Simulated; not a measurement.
# Relaxing random alloy of the zinc-blende GaP-InP line, x = 0.5 (64 atoms), part 2 of 3

Wanted: the relaxed structure of random alloy of the zinc-blende GaP-InP line, x = 0.5 (64 atoms) and its electronic structure.

Kohn-Sham DFT, PBE, PAW (set soft_2), plane waves.

The cell: 16 In, 32 P and 16 Ga. The host structure and its lattice constant were typed by rule, without a check against the phase diagram. Only the Γ point is sampled in the main run, in a cell whose shortest periodic width is 11 Å.

So far. Step 3 (Cell and atoms relaxed): The relaxation changed the energy by -58.3 meV/atom, and atoms moved by 0.13 Å r.m.s., 0.24 Å at most.

## Step 5: Single point at the relaxed geometry

One more single point at the end of the walk gives the fuller output and checks the residual forces.

Input file input.yaml:

```yaml
crystal:
  lattice:
    - [11.47512, 0.00149, -0.0011]
    - [0.00149, 11.47684, -0.00063]
    - [-0.0011, -0.00063, 11.46492]
  atoms:
    - { symbol: In, position: [0.00656, 0.00459, 0.00255] }
    - { symbol: P, position: [0.13083, 0.13436, 0.13583] }
    - { symbol: Ga, position: [0.00296, 0.25445, 0.25384] }
    - { symbol: P, position: [0.11935, 0.36668, 0.38458] }
    [... 54 atom lines left out ...]
    - { symbol: In, position: [0.4952, 0.75229, 0.74771] }
    - { symbol: P, position: [0.61657, 0.88175, 0.88357] }
    - { symbol: Ga, position: [0.75773, 0.49522, 0.74793] }
    - { symbol: P, position: [0.87756, 0.60983, 0.8749] }
    - { symbol: In, position: [0.75264, 0.74589, 0.49819] }
    - { symbol: P, position: [0.87723, 0.87545, 0.6247] }
kpoints:
  mp_grid: { grid: [1, 1, 1] }
hamiltonian:
  xc: pbe
scf:
  occupations: { method: fermi_dirac, width: 0.025 }
output:
  forces: true
  stress: true
  populations: true
  dos:
    method: { smearing: { sigma: 0.08 } }
    de: 0.05
    projected: { site_lists: { Ga: [Ga], In: [In], P: [P] } }
  eigenvalues: true
  write_density: true
  write_potential: true
  volumetric_format: npy
```

Command:

```console
> dft run input.yaml --threads 4 --pin off --max-ram 8192MiB --backend cpu --events-out ev --progress --plain --runs-dir out
```

Numbers of over 12 decimals in the logs are rounded to 6 here.

Output:

```text
[...]
Crystal: 64 atoms, lattice volume = 1509.908 Å³
Basis set: ecut = 420 eV, 29423 PW (Γ), exchange–correlation on 160×160×160 points (8 copies of the dense FFT grid, shifted against one another)
Bands: 352, of which v1, the nominal top of the filled ones, is band 288 counted from 1 (287 counted from 0)
Symmetry: 1 space group operations
[...]
k-points: 1
[...]
SCF iter   1: F=—  HF=-174291.535129 eV  |F-HF|=—  |Δ(HF+E_count)|=         —  Δρ=1.39e-3  dr2=2.94e-2  ethr=1.77e-3  ⟨swp⟩=8.0  Hψ=1554  notcnv=0  defer=8
[...]
SCF iter   8: F=-174291.488837 eV  HF=-174291.488837 eV  |F-HF|=1.05e-8  |Δ(HF+E_count)|=   3.18e-7  Δρ=1.44e-6  dr2=4.73e-8  ethr=1.74e-11  ⟨swp⟩=22.0  Hψ=3190  notcnv=0
SCF 1 converged in 8 iterations: F = -174291.488837 eV  dr2 = 4.73e-8
[...]
SCF converged after 8 iterations
Free energy (F): -174291.488837 eV
[...]
Internal energy: -174291.488837 eV  (E = F + TS)
E sigma→0 (E₀):  -174291.488837 eV
Entropy (-TS):   -0.000000 eV (-0.000 meV/atom)
Fermi energy:    7.032208 eV
[...]
--- Forces (eV/Å), atoms counted from 1 ---
  atom   1  In     0.00483974     0.00339686     0.00349137
  atom   2  P     -0.00184230    -0.00373765    -0.00016908
  atom   3  Ga     0.00524122     0.00853679     0.00371812
  atom   4  P      0.00089285     0.00259465    -0.00050297
  atom   5  Ga     0.00190783     0.00579636     0.00038967
  atom   6  P      0.00534198    -0.00305892    -0.00258729
  atom   7  Ga    -0.00221896    -0.00080224     0.00429556
  atom   8  P      0.00192416    -0.00237564    -0.00536216
  atom   9  In     0.00417671     0.01014681    -0.00087813
  atom  10  P      0.00100097    -0.00728163     0.00359958
  atom  11  Ga     0.00831588    -0.00031105    -0.00087400
  atom  12  P     -0.00095012     0.00238238     0.00000724
  atom  13  Ga    -0.00239138     0.00524329    -0.00301722
  atom  14  P      0.00201767    -0.00314340     0.00073279
[...]
atom  63  In    -0.00118975    -0.00468588    -0.00560983
  atom  64  P     -0.00163182    -0.00042224     0.00033523
  max |Σ_I F_I| component: 1.11e-5 eV/Å
--- Stress (GPa, compression-positive) ---
        0.005604       0.006526       0.006608
        0.006526       0.003983       0.001056
        0.006608       0.001056      -0.000883
  P = ⅓ Tr σ = 0.0029 GPa (0.029 kbar)
--- Band table (eV) ---
[...]
--- Löwdin populations: 64 sites ---
  site symbol       q [e]
     0     In     12.6749
     1      P      5.1020
     2     Ga     12.9258
[...]
63      P      5.2810
  spilling = 0.002464 (of n_electrons = 576.000000)
```

The job ended after 24 s (4 threads of Arm Neoverse V1, shared host; peak memory 1.8 GiB).

Read from the output:

- free energy: -174291.4888 eV
- free energy per atom: -2723.3045 eV/atom
- SCF cycles: 8
- pressure: 0.002901 GPa
- r.m.s. force component: 0.00345 eV/Å
- longest force: 0.01188 eV/Å
- Fermi energy: 7.032 eV
- gap (highest filled to lowest empty level): 0.7905 eV
- spilling of the projection: 0.002464

Löwdin charges by element (they lack the spilled electrons, 0.022 e an atom on average):

```tsv
element	coordination	atoms	mean charge (e)	spread	least	most
Ga	all	16	0.0837	0.0061	0.0742	0.0927
In	all	16	0.321	0.0047	0.312	0.329
P	all	32	-0.158	0.0618	-0.281	-0.0416
```

Charge against the make-up of the first shell:

```tsv
Ga neighbours of P	atoms	mean charge (e)
0	1	-0.281
1	12	-0.219
2	7	-0.156
3	10	-0.098
4	2	-0.042
```

States in the cell by windows of 1 eV, zero at the Fermi level; the larger projections on atomic orbitals stand beside the total:

```tsv
from (eV)	to (eV)	total	P p	In p	Ga p	P s	In s	Ga s
-14	-13	0.0	0.0	0.0	0.0	0.0	0.0	0.0
-13	-12	2.0	0.0	0.0	0.0	1.1	0.3	0.5
-12	-11	11.6	0.5	1.2	1.3	5.5	0.9	1.9
-11	-10	32.5	1.0	3.4	4.0	17.6	2.5	2.7
-10	-9	18.0	0.0	2.5	2.7	11.9	0.0	0.0
-9	-7	0.0	0.0	0.0	0.0	0.0	0.0	0.0
-7	-6	23.0	10.3	0.8	1.0	0.4	3.4	6.9
-6	-5	26.9	11.8	1.0	1.4	2.7	6.3	3.3
-5	-4	2.7	1.2	0.0	0.1	0.5	0.3	0.5
-4	-3	57.4	33.3	7.7	9.4	2.2	2.6	1.5
-3	-2	14.9	10.2	2.1	2.4	0.0	0.0	0.0
-2	-1	61.2	46.1	7.5	6.7	0.0	0.0	0.0
-1	0	6.0	5.3	0.3	0.2	0.0	0.0	0.0
0	1	7.1	0.5	0.5	0.7	2.2	1.2	1.6
1	2	23.4	4.4	4.2	4.0	2.8	2.7	2.7
2	3	36.8	8.9	5.9	5.4	4.8	5.1	3.1
3	4	23.1	7.7	4.9	3.6	0.5	2.0	1.6
```

Between -15 and -14 eV lie 320 more states.

The levels nearest the highest filled one (over half full), pooled over k-points and spins:

```tsv
level less the highest filled one (eV)	occupation
-0.837	2
-0.812	2
-0.784	2
-0.019	2
-0.0081	2
0	2
0.790	0
1.30	0
1.34	0
1.36	0
1.44	0
1.67	0
```

Valence density in the ac plane at fractional y = 0.003, with atoms of In and Ga within 0.2 Å of it. It is the smooth field of the valence electrons, not physical close to the nuclei.

Values in e/Å³, 13 rows by 16 columns, each cell a mean:
```
 4  1  0  0  0  0  0  4  4  0  0  0  0  0  0  2
 0  0  0  0  0  0  0  0  0  0  0  0  0  0  0  0
 0  0  0  2  5  0  0  0  0  0  0  2  3  0  0  0
 0  0  0  6 12  0  0  0  0  0  0  4  5  1  0  0
 0  0  0  0  0  0  0  0  0  0  0  0  0  0  0  0
 2  0  0  0  0  0  0  1  1  0  0  0  0  0  0  1
 8  1  0  0  0  0  0 11 11  0  0  0  0  0  0  4
 1  0  0  0  0  0  0  0  0  0  0  0  0  0  0  1
 0  0  0  0  1  0  0  0  0  0  0  1  1  0  0  0
 0  0  0  8 14  0  0  0  0  0  0  5  7  1  0  0
 0  0  0  1  1  0  0  0  0  0  0  1  2  0  0  0
 0  0  0  0  0  0  0  0  0  0  0  0  0  0  0  0
 6  1  0  0  0  0  0  8  9  0  0  0  0  0  0  3
```
Columns run along a (11.5 Å), rows up along c (11.5 Å). Atoms in or near the plane, at fractional coordinates: In at (0.01, 0.00), Ga at (0.25, 0.25), In at (0.01, 0.50), Ga at (0.25, 0.75), Ga at (0.49, 0.00), In at (0.75, 0.25), Ga at (0.49, 0.50), In at (0.75, 0.75).

Electrostatic potential energy in the ac plane at fractional y = 0.003, with atoms of In and Ga within 0.2 Å of it. With pseudopotentials it is smooth inside the atoms' cores, unlike the true potential.

Ten even steps from '_' (-34 eV) to '@' (11 eV), each cell a mean:
```
____--##@@@@@@@@@@@@@@@@@@##========**@@@@@@@@@@@@@@@@@@@@##--__
--++##%%@@@@@@@@@@@@@@@@@@%%##++++**%%@@@@@@@@@@@@@@@@@@@@%%##==
%%%%@@@@@@@@@@@@@@@@@@@@@@@@@@@@@@@@@@@@@@@@@@@@@@@@@@@@@@@@@@%%
@@@@@@@@@@@@%%%%%%%%@@@@@@@@@@@@@@@@@@@@@@@@%%####%%%%@@@@@@@@@@
@@@@@@@@@@%%**====++##@@@@@@@@@@@@@@@@@@@@##==....--**%%@@@@@@@@
@@@@@@@@@@##======--++%%@@@@@@@@@@@@@@@@%%++________==%%@@@@@@@@
@@@@@@@@@@##========++%%@@@@@@@@@@@@@@@@%%**..______==%%@@@@@@@@
@@@@@@@@@@%%##++++**%%@@@@@@@@@@@@@@@@@@@@%%++----++##@@@@@@@@@@
@@@@@@@@@@@@@@@@%%@@@@@@@@@@@@@@@@@@@@@@@@@@%%%%%%%%@@@@@@@@@@@@
####%%@@@@@@@@@@@@@@@@@@@@@@%%%%%%%%@@@@@@@@@@@@@@@@@@@@@@@@%%##
..::++%%@@@@@@@@@@@@@@@@@@%%++====++##@@@@@@@@@@@@@@@@@@@@%%++::
____::##@@@@@@@@@@@@@@@@@@**========**%%@@@@@@@@@@@@@@@@@@##::__
____--##@@@@@@@@@@@@@@@@@@##========**@@@@@@@@@@@@@@@@@@@@##--__
--==**%%@@@@@@@@@@@@@@@@@@%%##++++**%%@@@@@@@@@@@@@@@@@@@@%%**==
%%%%@@@@@@@@@@@@@@@@@@@@@@@@@@@@@@@@@@@@@@@@@@@@@@@@@@@@@@@@@@%%
@@@@@@@@@@@@%%####%%@@@@@@@@@@@@@@@@@@@@@@@@%%##**##%%@@@@@@@@@@
@@@@@@@@@@%%++======##@@@@@@@@@@@@@@@@@@@@##==....::**%%@@@@@@@@
@@@@@@@@@@##======--++%%@@@@@@@@@@@@@@@@%%**..______--##@@@@@@@@
@@@@@@@@@@##==----==**%%@@@@@@@@@@@@@@@@@@**::______==%%@@@@@@@@
@@@@@@@@@@@@##**++**%%@@@@@@@@@@@@@@@@@@@@%%**==--++##@@@@@@@@@@
@@@@@@@@@@@@@@@@@@@@@@@@@@@@@@@@@@@@@@@@@@@@@@%%%%%%@@@@@@@@@@@@
**##%%@@@@@@@@@@@@@@@@@@@@@@%%%%%%%%@@@@@@@@@@@@@@@@@@@@@@@@%%##
__..++%%@@@@@@@@@@@@@@@@@@%%++====++##@@@@@@@@@@@@@@@@@@@@%%++..
____::##@@@@@@@@@@@@@@@@@@**========**%%@@@@@@@@@@@@@@@@@@##::__
```
Columns run along a (11.5 Å; values clipped at the 3rd and 97th percentile), rows up along c (11.5 Å). Atoms in or near the plane, at fractional coordinates: In at (0.01, 0.00), Ga at (0.25, 0.25), In at (0.01, 0.50), Ga at (0.25, 0.75), Ga at (0.49, 0.00), In at (0.75, 0.25), Ga at (0.49, 0.50), In at (0.75, 0.75).

Mean Löwdin charges: Ga +0.08, In +0.32, P -0.16 e. Charges this small depend on the projection, at times even in sign. The charge on P changes by +0.060 e for each Ga neighbour that takes the place of another kind, on average. The largest share in the top eV of filled states is P p (81 % of the projected weight), and in the lowest eV of empty states P s (30 % of the projected weight).

The surroundings of P64, whose charge lies farthest from its element's mean, nearest first, numbered as they follow in the input and with coordinates relative to it.

```tsv
atom	x	y	z	distance (Å)	bonds	Löwdin charge (e)
P64	0.00	0.00	0.00	0.00	4	-0.28
In63	-1.43	-1.49	-1.45	2.52	4	0.32
In27	1.46	-1.52	1.41	2.53	4	0.32
In45	-1.50	1.49	1.41	2.54	4	0.33
In9	1.48	1.47	-1.45	2.55	4	0.33
P28	2.92	0.09	2.75	4.01	4	-0.22
P52	-2.98	0.09	-2.74	4.05	4	-0.22
P46	0.08	2.96	2.78	4.06	4	-0.22
P58	-2.79	-2.95	0.11	4.07	4	-0.22
P42	-2.92	2.91	-0.19	4.12	4	-0.16
P20	2.91	-0.08	-2.95	4.15	4	-0.10
P10	2.91	2.96	0.10	4.15	4	-0.09
P54	0.10	-2.96	-2.91	4.15	4	-0.10
P26	2.91	-2.97	-0.11	4.16	4	-0.10
P38	0.00	3.03	-2.87	4.17	4	-0.15
P62	0.00	-3.05	2.87	4.19	4	-0.15
P60	-2.99	0.07	2.97	4.21	4	-0.22
```

The column of bonds counts only the pairs P-Ga within 2.83 Å, P-In within 2.98 Å; other neighbours, such as metal atoms beside each other in a compound, aren't counted, and periodic images can show an atom twice.

## Step 6: K-mesh 2×2×2

A denser mesh tests the sampling of the Brillouin zone.

Changes to input.yaml since step 5:

```diff
@@ -8,3 +8,3 @@
 kpoints:
-  mp_grid: { grid: [1, 1, 1] }
+  mp_grid: { grid: [2, 2, 2] }
 hamiltonian:
@@ -22,4 +22 @@
   eigenvalues: true
-  write_density: true
-  write_potential: true
-  volumetric_format: npy
```

Output:

```text
[...]
Crystal: 64 atoms, lattice volume = 1509.908 Å³
Basis set: ecut = 420 eV, 29423 PW (Γ), exchange–correlation on 160×160×160 points (8 copies of the dense FFT grid, shifted against one another)
Bands: 352, of which v1, the nominal top of the filled ones, is band 288 counted from 1 (287 counted from 0)
Symmetry: 1 space group operations
[...]
k-points: 8
[...]
SCF iter   1: F=—  HF=-174295.731508 eV  |F-HF|=—  |Δ(HF+E_count)|=         —  Δρ=1.45e-3  dr2=6.73e-2  ethr=1.77e-3  ⟨swp⟩=7.9  Hψ=12401  notcnv=0  defer=66
[...]
SCF iter   7: F=—  HF=-174295.684040 eV  |F-HF|=—  |Δ(HF+E_count)|=   7.71e-6  Δρ=6.01e-6  dr2=1.06e-6  ethr=1.69e-9  ⟨swp⟩=3.0  Hψ=5125  notcnv=0  defer=446
SCF iter   8: F=-174295.684041 eV  HF=-174295.684041 eV  |F-HF|=2.72e-8  |Δ(HF+E_count)|=   8.81e-7  Δρ=1.64e-6  dr2=5.09e-8  ethr=1.74e-11  ⟨swp⟩=12.5  Hψ=15623  notcnv=0
SCF 1 converged in 8 iterations: F = -174295.684041 eV  dr2 = 5.09e-8
[...]
SCF converged after 8 iterations
Free energy (F): -174295.684041 eV
[...]
Internal energy: -174295.684041 eV  (E = F + TS)
E sigma→0 (E₀):  -174295.684041 eV
Entropy (-TS):   -0.000000 eV (-0.000 meV/atom)
Fermi energy:    6.992351 eV
[...]
Σ components = -174295.684041   (vs F -174295.684041, Δ=0.00e0)
--- Forces (eV/Å), atoms counted from 1 ---
  atom   1  In     0.00041985    -0.00072027     0.00888802
  atom   2  P     -0.01977796    -0.00787438    -0.00386145
  atom   3  Ga     0.00153347     0.00778698    -0.00589409
  atom   4  P      0.00839541    -0.00139517    -0.00717363
[...]
atom  64  P      0.00468656    -0.00417745    -0.00481710
  max |Σ_I F_I| component: 7.03e-6 eV/Å
--- Stress (GPa, compression-positive) ---
       -0.167051       0.003269       0.001005
        0.003269      -0.173412       0.007928
        0.001005       0.007928      -0.171148
  P = ⅓ Tr σ = -0.1705 GPa (-1.705 kbar)
--- Band table (eV; the first three rows and the last of 8) ---
[...]
--- Löwdin populations: 64 sites ---
  site symbol       q [e]
     0     In     12.6961
     1      P      5.0805
     2     Ga     12.9425
[...]
63      P      5.2608
  spilling = 0.002549 (of n_electrons = 576.000000)
```

The job ended after 4.1 min (4 threads; peak memory 6.4 GiB; 14 min of CPU time).

The program notes that it cut back its work space to fit the memory limit.

Geometry and reference: those of the single point at the relaxed geometry.

Forces differ from those of the single point at the relaxed geometry by 8.8 meV/Å r.m.s.; the energy by -66 meV/atom, the pressure by -0.17 GPa and the gap by +0.015 eV. It took 4.1 min and 8 cycles; the reference's time can't be set against it, since the two runs asked for unlike analyses.

(Part 2 of 3 ends here.)

[Logs are printed without paths, hosts, clocks, repeated set-up lines and the standing remarks that a program may print on its own settings, such as how far it seeks lower states.]

[Hosts, paths, dates, database ids (printed as entryN), source tags and the programs' standing remarks are cut or masked in the printed files.]
